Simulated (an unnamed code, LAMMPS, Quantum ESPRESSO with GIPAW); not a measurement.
# What 29Si NMR sees in a model amorphous phosphorus-doped silica

The model is an amorphous phosphorus-doped silica of 50 atoms, P4Si12O34, relaxed by DFT.

```xyz
50
Lattice="9.0930 0.2606 0.3553 0.2606 9.2472 0.1172 0.3553 0.1172 8.3725" Properties=species:S:1:pos:R:3 pbc="T T T"
P     1.3251    8.4102    4.1430
P     8.2835    1.2622    2.9273
P     4.8295    4.5313    5.9803
P     6.9845    5.7192    2.3272
Si    1.2695    0.4375    6.9513
Si    7.3844    1.5347    7.4000
Si    0.2197    4.9824    0.2782
Si    4.8651    7.6279    1.3408
Si    1.8708    7.6021    1.0654
Si    5.9737    8.4634    6.5782
Si    8.0446    6.7496    4.8811
Si    7.7262    4.5329    6.6707
Si    4.7973    1.5293    1.2234
Si    4.2301    7.3291    4.4417
Si    2.7835    2.9999    7.8572
Si    5.9995    3.0972    3.5640
O     7.5401    9.4591    2.7150
O     4.7209    8.4303    5.5242
O     3.5393    2.2545    0.4471
O     6.2392    6.4196    1.1928
O     6.3885    0.7043    6.4064
O     3.6286    4.0514    6.8043
O     1.8303    9.0230    5.6047
O     8.7075    5.3145    7.6879
O     8.1988    4.8838    1.8179
O     9.4509    7.5013    4.9808
O     9.1381    1.9774    1.9450
O     4.9353    2.3520    2.6344
O     1.4162    3.9082    0.2231
O     8.1204    5.1455    5.2164
O     7.5811    6.7516    3.3092
O     2.2442    8.8253    8.2438
O     1.3288    8.2598    2.4722
O     6.0861    4.6731    3.0299
O     7.8584    2.9444    6.7128
O     1.9804    1.9315    6.9505
O     4.6882    9.2576    1.6663
O     5.0158    7.2599    3.0622
O     4.4203    5.7896    5.2113
O     7.4377    2.4462    3.7989
O     7.0277    7.3831    5.9332
O     0.7976    6.4452    0.5874
O     3.3528    6.9397    1.1639
O     6.1535    1.7973    0.3484
O     0.1194    0.4978    3.8826
O     8.7593    0.7118    7.6179
O     5.2188    3.3670    5.0267
O     2.6601    7.4532    4.1599
O     5.5510    8.0236    8.0446
O     6.0532    4.8270    6.9105
```

Atoms are numbered through the whole cell, in this order.

```
atom  surroundings         further  mean bond (Å)  bridge angle (°)
 Si5            Q4  next 1 P, 3 Si          1.636               148
 Si6            Q4       next 4 Si          1.630               143
 Si7            Q4  next 1 P, 3 Si          1.627               149
 Si8         Si[5]  next 1 P, 4 Si          1.734               145
 Si9            Q4  next 1 P, 3 Si          1.637               149
Si10            Q4       next 4 Si          1.626               149
Si11            Q4  next 2 P, 2 Si          1.618               142
Si12            Q4  next 1 P, 3 Si          1.638               138
Si13            Q4       next 4 Si          1.630               153
Si14            Q4  next 2 P, 2 Si          1.635               148
Si15            Q4  next 1 P, 3 Si          1.636               156
Si16            Q4  next 3 P, 1 Si          1.635               140
```

**Question.** What NMR parameters does DFT with PBE give for these sites (GIPAW shieldings, PAW field gradients)?

σ_iso holds no macroscopic shape term. These nuclei have spin ½ and no quadrupolar coupling.

```
atom  σ_iso (ppm)  span (ppm)
 Si5        447.3         8.7
 Si6        432.9        29.0
 Si7        444.7        60.9
 Si8        471.7       112.2
 Si9        446.9        28.4
Si10        440.1        63.1
Si11        441.2        41.4
Si12        431.3        78.7
Si13        441.8        51.6
Si14        444.7       106.8
Si15        449.0        86.2
Si16        438.6       106.8
```

Over the 11 sites of class Q4, σ_iso rises with the mean bridging angle, by 0.78 ppm for each degree (correlation +0.76). A cell this small, quenched at 20 K/ps, samples local units but gives no reliable shares of them. The response used a single k-point, (¼, ¼, ¼). In tests on three oxide cells of about 25 atoms that left errors of 1 to 3.5 ppm on Si and Al, under 1 ppm on B, Li and H and 5 to 12 ppm on O (r.m.s., against a shifted 2×2×2 mesh); other nuclei were not tested. Spans missed by up to 10 ppm on Si and Al and by tens of ppm on O, so none are given for anions. The reference line of 29Si has a scatter of 1.4 ppm. gipaw.x counted a few levels as not converged, no more than the empty bands of the run.

Source: calculation with the unnamed code and Quantum ESPRESSO with GIPAW.

Wall times in the study that this comes from, which may hold more runs than are used here (PBE, Si6P2O17, 50 atoms), on shared hosts:

| program | run | k-mesh | cutoff | hardware | wall time |
| --- | --- | --- | --- | --- | --- |
| unnamed code | SCF and fields at the nuclei | 2×2×2 | 420 eV | 8 threads of Arm Neoverse N1 | 41 s |

Each time is that of one step. Some steps read the files of earlier runs, which need not all be listed here.

[Logs are printed without paths, hosts, clocks, repeated set-up lines and the standing remarks that a program may print on its own settings, such as how far it seeks lower states.]

[Hosts, paths, dates, database ids (printed as entryN), source tags and the programs' standing remarks are cut or masked in the printed files.]

[Where a shifted k mesh is named, it is that of the shielding runs; field gradients and relaxations by the unnamed code can have run on the unshifted mesh.]

[This study's Quantum ESPRESSO runs used a patched development version (8.0dev).]
